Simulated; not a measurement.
# Thickness series of a TaC/MoSe2/HfN junction

Wanted: T(E), the conductance and its decay constant for TaC/MoSe2/HfN. The lower electrode is TaC rock salt(111), the upper one HfN rock salt(111); the barrier is MoSe2 2H layers (two layers in the relaxed core). In the first transport cell, after relaxation, the nearest pair of electrode and barrier is C–Se at 3.30 Å, at a slant, too long for a bond, at the lower face and Hf–Se at 2.66 Å, along the normal, at the upper one. A gap without bonds adds to the barrier. All share a net of side 3.3 Å, which strains the lower electrode by +4.2 %, the upper one by +3.0 % and the barrier by +0.0 %, against typed lattice constants near PBE's. The first steps treat the bulk electrodes alone.

Calculated with an electronic-structure code; PBE+D3(BJ) DFT, plane waves, PAW files, in the first sound run; inputs show where later runs differ.

## Step 1: The starting structure

The structure is trigonal, space group R-3m (No. 166). Conventional cell: a = 3.300 Å, b = 3.300 Å, c = 7.533 Å, α = 90.00°, β = 90.00°, γ = 120.00°. Nearest to Ta lie 6 C at 2.28 Å. Nearest to C lie 6 Ta at 2.28 Å. Farther neighbours are not listed.

## Step 2: Layer spacing of the electrode, electrode TaC rock salt(111)

The electrode is held to the junction's net and relaxed along the normal; its spacing is used for the ideal lead layers.

input.yaml reads:

```yaml
crystal:
  lattice:
    - [3.3, 0.0, 0.0]
    - [-1.65, 2.8578838325, 0.0]
    - [0.0, 0.0, 7.5329776446]
  atoms:
    - { symbol: Ta, position: [0.0, 0.0, 0.0] }
    - { symbol: C, position: [0.3333333333, 0.6666666667, 0.1666666667] }
    - { symbol: Ta, position: [0.6666666667, 0.3333333333, 0.3333333333] }
    - { symbol: C, position: [0.0, 0.0, 0.5] }
    - { symbol: Ta, position: [0.3333333333, 0.6666666667, 0.6666666667] }
    - { symbol: C, position: [0.6666666667, 0.3333333333, 0.8333333333] }
kpoints:
  mp_grid: { grid: [12, 12, 4] }
scf:
  occupations: { method: fermi_dirac, width: 0.1 }
  max_iter: 150
hamiltonian:
  xc: pbe
  dispersion: d3bj
relax:
  f_tol: 0.01
  max_steps: 40
  cell: { fix: [a, b, angles] }
```

Command:

```bash
$ dft run input.yaml --threads 4 --pin off --max-ram 12288MiB --backend cpu --events-out ev --progress --plain --runs-dir out
```

Numbers of over 12 decimals in the logs are rounded to 6 here.

What it wrote:

```text
Engine: dft, aarch64-unknown-linux-gnu
Pseudopotentials: kind: paw
Pseudopotential: Ta, paw, valence charge 13, recommended cutoff 420 eV (normal), Ta.paw
Pseudopotential: C, paw, valence charge 4, recommended cutoff 420 eV (normal), C.paw
Functional definition: PBE
  parameter kappa = 0.804
  parameter beta = 0.066725
  exchange = pbe_x(kappa = kappa, mu = beta*pi^2/3)
  correlation = pbe_c(beta = beta)
Crystal: 6 atoms, lattice volume = 71.044 Å³
Basis set: ecut = 420 eV, 1417 PW (Γ), exchange–correlation on 48×48×108 points (8 copies of the dense FFT grid, shifted against one another)
Bands: 32, of which v1, the nominal top of the filled ones, is band 26 counted from 1 (25 counted from 0)
Symmetry: 36 space group operations
Space group: R-3m (ITA 166), of the structure as read, at distance tolerance 4.1e-5 Å
k-points: 69 of 576
Non-local potential: Ta, projectors of the file, l = 0: 3, l = 1: 2, l = 2: 2, l = 3: 1
Non-local potential: C, projectors of the file, l = 0: 2, l = 1: 2, l = 2: 1
PAW form: soft (Blöchl's): semilocal exchange-correlation on the pseudo side does not see the compensation charge
PAW one-centre angular grid: Ta, 590 points (default); XC on 64 Gauss nodes
PAW one-centre angular grid: C, 110 points (default); XC on 64 Gauss nodes
Initial density: superposition of atomic densities (neutral atoms: chi_scale 0, normalization atom), corrected by the library's trained network
Initial wavefunctions: pseudopotential atomic-orbital guess
Functional: x = pbe(κ = 0.804, μ = 0.219515), c = pbe(β = 0.066725)
SCF iter   1: F=—  HF=-30555.326603 eV  |F-HF|=—  |Δ(HF+E_count)|=         —  Δρ=2.99e-3  dr2=7.42e-3  ethr=1.77e-3  ⟨swp⟩=5.0  Hψ=8955  notcnv=0
preconditioner: auto → Kerker (q_TF=auto, 2.582 Å⁻¹)  [metal: Δε(μ)=0.043 eV  Ē_g=7.894 eV  σ=0.100 eV  W_gap=0.11  n_scr=24 (ndim 8)  ℏωp=22.9 eV  f_vac=0.000  D(μ)=2.06/eV (n_scr^D=10)]
SCF iter   2: F=—  HF=-30555.325041 eV  |F-HF|=—  |Δ(HF+E_count)|=   1.56e-3  Δρ=1.19e-3  dr2=6.71e-4  ethr=1.45e-5  ⟨swp⟩=2.3  Hψ=3802  notcnv=0
SCF iter   3: F=—  HF=-30555.325189 eV  |F-HF|=—  |Δ(HF+E_count)|=   1.48e-4  Δρ=4.95e-4  dr2=8.75e-5  ethr=1.32e-6  ⟨swp⟩=2.0  Hψ=2890  notcnv=0
SCF iter   4: F=—  HF=-30555.325244 eV  |F-HF|=—  |Δ(HF+E_count)|=   5.52e-5  Δρ=6.00e-5  dr2=2.47e-6  ethr=1.72e-7  ⟨swp⟩=2.5  Hψ=3203  notcnv=0
SCF iter   5: F=—  HF=-30555.325244 eV  |F-HF|=—  |Δ(HF+E_count)|=   3.17e-7  Δρ=1.75e-5  dr2=1.58e-7  ethr=4.85e-9  ⟨swp⟩=2.0  Hψ=3103  notcnv=0
SCF iter   6: F=-30555.325244 eV  HF=-30555.325244 eV  |F-HF|=2.64e-9  |Δ(HF+E_count)|=   8.91e-9  Δρ=3.17e-6  dr2=5.72e-9  ethr=1.96e-10  ⟨swp⟩=4.0  Hψ=6988  notcnv=0
SCF 1 converged in 6 iterations: F = -30555.325244 eV  dr2 = 5.72e-9
  greatest PAW one-centre occupation: 0.999 electrons in one spin orbital (limit 2), on the Ta atom at site 4 (counted from 0), in its partial waves of l = 0
relax step   1: F+E_penalty+E_count = -30555.32524433 eV  Δ(F+E_penalty+E_count) = +0.000e0 eV  max|allowed force component| = 1.182e-26 eV/Å  Δτ_max = 0.0000 Å  P = -21.625 GPa  Ω = 71.044 Å³  fix = [a, b, alpha, beta, gamma]  reactions: a -29.156, b -29.156 GPa  (6 SCF iters, dr2 threshold 1.00e-7 eV, accepted)
Crystal: 6 atoms, lattice volume = 68.689 Å³
Basis set: ecut = 420 eV, 1357 PW (Γ), exchange–correlation on 48×48×108 points (8 copies of the dense FFT grid, shifted against one another)
Initial density: handed on by an earlier stage of this run
Initial wavefunctions: those handed on with the density
iter 1 solved again at ethr=4.56e-5 eV; its pass at ethr=3.10e-3 eV (dr2=2.33e-2 eV) is discarded
SCF iter   1: F=—  HF=-30555.310834 eV  |F-HF|=—  |Δ(HF+E_count)|=         —  Δρ=5.61e-3  dr2=2.39e-2  ethr=4.56e-5  ⟨swp⟩=1.6  Hψ=12636  notcnv=0
preconditioner: auto → Kerker (q_TF=auto, 2.596 Å⁻¹)  [metal: Δε(μ)=0.015 eV  Ē_g=8.053 eV  σ=0.100 eV  W_gap=0.04  n_scr=24 (ndim 8)  ℏωp=23.3 eV  f_vac=0.000  D(μ)=1.90/eV (n_scr^D=10)]
SCF iter   2: F=—  HF=-30555.305556 eV  |F-HF|=—  |Δ(HF+E_count)|=   5.28e-3  Δρ=1.85e-3  dr2=1.97e-3  ethr=4.56e-5  ⟨swp⟩=2.0  Hψ=3075  notcnv=0
SCF iter   3: F=—  HF=-30555.305168 eV  |F-HF|=—  |Δ(HF+E_count)|=   3.88e-4  Δρ=7.01e-4  dr2=2.64e-4  ethr=3.86e-6  ⟨swp⟩=2.0  Hψ=3049  notcnv=0
SCF iter   4: F=—  HF=-30555.305109 eV  |F-HF|=—  |Δ(HF+E_count)|=   5.91e-5  Δρ=9.37e-5  dr2=4.16e-6  ethr=5.17e-7  ⟨swp⟩=3.0  Hψ=4188  notcnv=0
SCF iter   5: F=-30555.305110 eV  HF=-30555.305110 eV  |F-HF|=2.15e-8  |Δ(HF+E_count)|=   5.25e-7  Δρ=1.35e-5  dr2=7.40e-8  ethr=1.18e-9  ⟨swp⟩=4.3  Hψ=7071  notcnv=0
SCF 2 converged in 5 iterations: F = -30555.305110 eV  dr2 = 7.40e-8
relax step   2: F+E_penalty+E_count = -30555.30510962 eV  Δ(F+E_penalty+E_count) = +2.013e-2 eV  max|allowed force component| = 4.725e-27 eV/Å  Δτ_max = 0.0000 Å  P = -12.496 GPa  Ω = 68.689 Å³  energy of the carried Pulay correction = +4.060e-3 eV  fix = [a, b, alpha, beta, gamma]  (5 SCF iters, dr2 threshold 6.00e-7 eV, rejected (line search))
Crystal: 6 atoms, lattice volume = 70.124 Å³
iter 1 solved again at ethr=1.67e-5 eV; its pass at ethr=3.10e-3 eV (dr2=8.52e-3 eV) is discarded
SCF iter   1: F=—  HF=-30555.348860 eV  |F-HF|=—  |Δ(HF+E_count)|=         —  Δρ=3.50e-3  dr2=9.66e-3  ethr=1.67e-5  ⟨swp⟩=2.3  Hψ=13082  notcnv=0
preconditioner: auto → Kerker (q_TF=auto, 2.587 Å⁻¹)  [metal: Δε(μ)=0.014 eV  Ē_g=7.932 eV  σ=0.100 eV  W_gap=0.04  n_scr=24 (ndim 8)  ℏωp=23.0 eV  f_vac=0.000  D(μ)=2.04/eV (n_scr^D=10)]
SCF iter   2: F=—  HF=-30555.346740 eV  |F-HF|=—  |Δ(HF+E_count)|=   2.12e-3  Δρ=1.14e-3  dr2=7.71e-4  ethr=1.67e-5  ⟨swp⟩=2.0  Hψ=3079  notcnv=0
SCF iter   3: F=—  HF=-30555.346592 eV  |F-HF|=—  |Δ(HF+E_count)|=   1.48e-4  Δρ=4.40e-4  dr2=1.07e-4  ethr=1.51e-6  ⟨swp⟩=2.0  Hψ=3045  notcnv=0
SCF iter   4: F=—  HF=-30555.346572 eV  |F-HF|=—  |Δ(HF+E_count)|=   1.98e-5  Δρ=5.91e-5  dr2=1.71e-6  ethr=2.10e-7  ⟨swp⟩=3.0  Hψ=4222  notcnv=0
SCF iter   5: F=—  HF=-30555.346579 eV  |F-HF|=—  |Δ(HF+E_count)|=   6.71e-6  Δρ=8.50e-6  dr2=3.12e-8  ethr=3.35e-9  ⟨swp⟩=1.3  Hψ=2470  notcnv=0
SCF iter   6: F=—  HF=-30555.346579 eV  |F-HF|=—  |Δ(HF+E_count)|=   9.82e-9  Δρ=2.02e-6  dr2=1.34e-9  ethr=6.13e-11  ⟨swp⟩=2.6  Hψ=3637  notcnv=0
SCF iter   7: F=—  HF=-30555.346579 eV  |F-HF|=—  |Δ(HF+E_count)|=  9.39e-10  Δρ=3.08e-7  dr2=6.15e-11  ethr=1.00e-12  ⟨swp⟩=5.0  Hψ=8222  notcnv=0
SCF iter   8: F=-30555.346579 eV  HF=-30555.346579 eV  |F-HF|=1.09e-11  |Δ(HF+E_count)|=  1.82e-11  Δρ=4.30e-8  dr2=1.10e-12  ethr=1.00e-12  ⟨swp⟩=4.0  Hψ=6989  notcnv=0
SCF 3 converged in 8 iterations: F = -30555.346579 eV  dr2 = 1.10e-12
relax step   3: F+E_penalty+E_count = -30555.34657912 eV  Δ(F+E_penalty+E_count) = -2.133e-2 eV  max|allowed force component| = 2.112e-27 eV/Å  Δτ_max = 0.0000 Å  P = -18.253 GPa  Ω = 70.124 Å³  energy of the carried Pulay correction = +1.571e-3 eV  fix = [a, b, alpha, beta, gamma]  reactions: a -27.245, b -27.245 GPa  (8 SCF iters, accepted)
[...]
relax step   4: F+E_penalty+E_count = -30555.34667982 eV  Δ(F+E_penalty+E_count) = -1.007e-4 eV  max|allowed force component| = 6.013e-27 eV/Å  Δτ_max = 0.0000 Å  P = -18.103 GPa  Ω = 70.084 Å³  energy of the carried Pulay correction = +1.639e-3 eV  fix = [a, b, alpha, beta, gamma]  reactions: a -27.158, b -27.158 GPa  (3 SCF iters, dr2 threshold 1.84e-7 eV, accepted)
Basis set: ecut = 420 eV, 1417 PW (Γ), exchange–correlation on 48×48×100 points (8 copies of the dense FFT grid, shifted against one another)
Initial wavefunctions: pseudopotential atomic-orbital guess (no wavefunctions were taken with the density)
iter 1 solved again at ethr=3.22e-8 eV; its pass at ethr=3.10e-3 eV (dr2=1.64e-5 eV) is discarded
SCF iter   1: F=—  HF=-30555.345206 eV  |F-HF|=—  |Δ(HF+E_count)|=         —  Δρ=6.26e-5  dr2=4.77e-7  ethr=3.22e-8  ⟨swp⟩=3.3  Hψ=15285  notcnv=0
preconditioner: auto → Kerker (q_TF=auto, 2.588 Å⁻¹)  [metal: Δε(μ)=0.043 eV  Ē_g=7.948 eV  σ=0.100 eV  W_gap=0.11  n_scr=24 (ndim 8)  ℏωp=23.0 eV  f_vac=0.000  D(μ)=2.03/eV (n_scr^D=10)]
SCF iter   2: F=—  HF=-30555.345210 eV  |F-HF|=—  |Δ(HF+E_count)|=   4.09e-6  Δρ=3.35e-5  dr2=1.19e-7  ethr=9.36e-10  ⟨swp⟩=2.0  Hψ=3101  notcnv=0
SCF iter   3: F=—  HF=-30555.345210 eV  |F-HF|=—  |Δ(HF+E_count)|=   2.92e-7  Δρ=5.15e-6  dr2=6.33e-9  ethr=2.34e-10  ⟨swp⟩=2.0  Hψ=3098  notcnv=0
SCF iter   4: F=—  HF=-30555.345210 eV  |F-HF|=—  |Δ(HF+E_count)|=   4.41e-9  Δρ=9.43e-7  dr2=4.22e-10  ethr=1.24e-11  ⟨swp⟩=2.1  Hψ=3317  notcnv=0
SCF iter   5: F=-30555.345210 eV  HF=-30555.345210 eV  |F-HF|=1.09e-11  |Δ(HF+E_count)|=  3.27e-11  Δρ=1.14e-7  dr2=3.44e-12  ethr=1.00e-12  ⟨swp⟩=5.0  Hψ=7867  notcnv=0
SCF 5 converged in 5 iterations: F = -30555.345210 eV  dr2 = 3.44e-12
relax step   5: F+E_penalty+E_count = -30555.34520998 eV  Δ(F+E_penalty+E_count) = +1.470e-3 eV  max|allowed force component| = 2.635e-26 eV/Å  Δτ_max = 0.0000 Å  P = -18.129 GPa  Ω = 70.084 Å³  fix = [a, b, alpha, beta, gamma]  reactions: a -27.171, b -27.171 GPa  stress off target by 4.57e-2 GPa on what of the cell is left free  SCF on the basis re-selected at this cell (its energy is not comparable with the rows above)  (5 SCF iters)
basis re-selected at this cell: Δ(F+E_penalty+E_count) = +1.470e-3 eV, ΔP = -0.026 GPa vs the last step (what re-selecting the basis moved, of the pressure what is left beyond the Pulay correction that the steps carried, after the strain that the cell walked since its last selection, with what the two solves' SCF thresholds leave and, on support functions, any second-order correction that the steps lacked; it is no measure of the basis error at this ecutwfc). The dense FFT grid was sized anew with the basis: this SCF ran on 24×24×50 points, the steps before it on 24×24×54, so part of this shift can come from that change (see relax.cell in the input reference). [rest of the remark cut]
SCF converged after 5 iterations
Free energy (F): -30555.345210 eV
Harris-Foulkes:  -30555.345210 eV  (|F-HF|=1.09e-11)
Internal energy: -30555.278686 eV  (E = F + TS)
E sigma→0 (E₀):  -30555.311948 eV
Entropy (-TS):   -0.066524 eV (-11.087 meV/atom)
Fermi energy:    18.830940 eV
--- Per-component energies (eV) ---
  E_band       = -249.280058
  E_kinetic    = 1359.283032
  E_local      = -1759.276243  (includes V_loc(G=0)·N_el)
  E_nonlocal   = 120.660935
  E_hartree    = 590.171644
  E_xc         = -800.635183
  E_vxc        = -792.397131  (∫ρ·V_xc dr)
  E_paw        = -25486.178336  (= ΣΔE_a)
  E_vpaw       = -357.894534  (= ΣTr[D̂ρ^β])
  E_aug_tail   = 0.000581  (compensation charges beyond the density's cutoff)
  E_ewald      = -4576.700144
  E_disp       = -2.604972  (pairwise vdW)
  E_smearing   = -0.066524  (= −TS)
  E_closure    = 0.000000  (closes the sum)
  Σ components = -30555.345210   (vs F -30555.345210, Δ=0.00e0)
--- Forces (eV/Å), atoms counted from 1 ---
  atom   1  Ta     0.00000000     0.00000000     0.00000000
  atom   2  C     -0.00000000     0.00000000     0.00000000
  atom   3  Ta    -0.00000000    -0.00000000    -0.00000000
  atom   4  C     -0.00000000     0.00000000     0.00000000
  atom   5  Ta     0.00000000     0.00000000     0.00000000
  atom   6  C      0.00000000     0.00000000     0.00000000
  max |Σ_I F_I| component: 2.33e-26 eV/Å
--- Stress (GPa, compression-positive) ---
      -27.170844      -0.000000      -0.000000
        0.000000     -27.170844      -0.000000
        0.000000      -0.000000      -0.045701
  P = ⅓ Tr σ = -18.1291 GPa (-181.291 kbar)
--- Relaxed structure (4 steps of the walk, 3 accepted, 1 SCFs on fresh bases) ---
  F+E_penalty+E_count = -30555.34520998 eV   max|allowed force component| = 2.635e-26 eV/Å   (the final SCF, on the basis selected at the relaxed cell)
  cell:  # Å, volume = 70.0841 Å³
    - [3.300000, 0, 0]
    - [-1.650000, 2.857884, 0]
    - [0, 0, 7.431240]
  atoms:
    - { symbol: Ta, position: [0, 0, 0] }
    - { symbol: C, position: [0.333333, 0.666667, 0.166667] }
    - { symbol: Ta, position: [0.666667, 0.333333, 0.333333] }
    - { symbol: C, position: [0, 0, 0.5] }
    - { symbol: Ta, position: [0.333333, 0.666667, 0.666667] }
    - { symbol: C, position: [0.666667, 0.333333, 0.833333] }
```

Wall time 8.8 s (4 threads of Arm Neoverse V1, shared host); peak memory 0.46 GiB; 33 s of CPU time.

Step by step:

```csv
step,energy less that of the first step (eV),largest force component (eV/Å),pressure (GPa),volume (Å³)
1,0.0000,0.0000,-21.62,71.04
2,0.0201,0.0000,-12.50,68.69
3,-0.0213,0.0000,-18.25,70.12
4,-0.0214,0.0000,-18.10,70.08
5*,-0.0200,0.0000,-18.13,70.08
```

Relaxation steps marked * repeat the geometry before them on a plane-wave basis chosen anew for their cell, so energy and pressure can jump there. Relaxation step 2 was tried and not accepted.

The run keeps the 36 symmetry operations that it works with, so distortions that break them were not tested.

```csv
"conventional cell, symmetrised",before,after,change
a (Å),3.300,3.300,+0.0 %
b (Å),3.300,3.300,+0.0 %
c (Å),7.533,7.431,-1.4 %
volume (Å³/atom),11.84,11.68,-1.4 %
```

Final coordinates:

```xyz
6
Lattice="3.3000 0.0000 0.0000 -1.6500 2.8579 0.0000 0.0000 0.0000 7.4312" Properties=species:S:1:pos:R:3 pbc="T T T"
Ta    0.0000    0.0000    0.0000
C     0.0000    1.9053    1.2385
Ta    1.6500    0.9526    2.4771
C     0.0000    0.0000    3.7156
Ta    0.0000    1.9053    4.9542
C     1.6500    0.9526    6.1927
```

This step gave:

| Quantity | Value |
| --- | --- |
| free energy | -30555.3452 eV |
| Fermi energy | 18.83 eV |
| pressure | -18.13 GPa |

The cell shrank by 1.4 % in volume.

[end of part 1 of 5]

[Logs are printed without paths, hosts, clocks, repeated set-up lines and the standing remarks that a program may print on its own settings, such as how far it seeks lower states.]

[Hosts, paths, dates, database ids (printed as entryN), source tags and the programs' standing remarks are cut or masked in the printed files.]
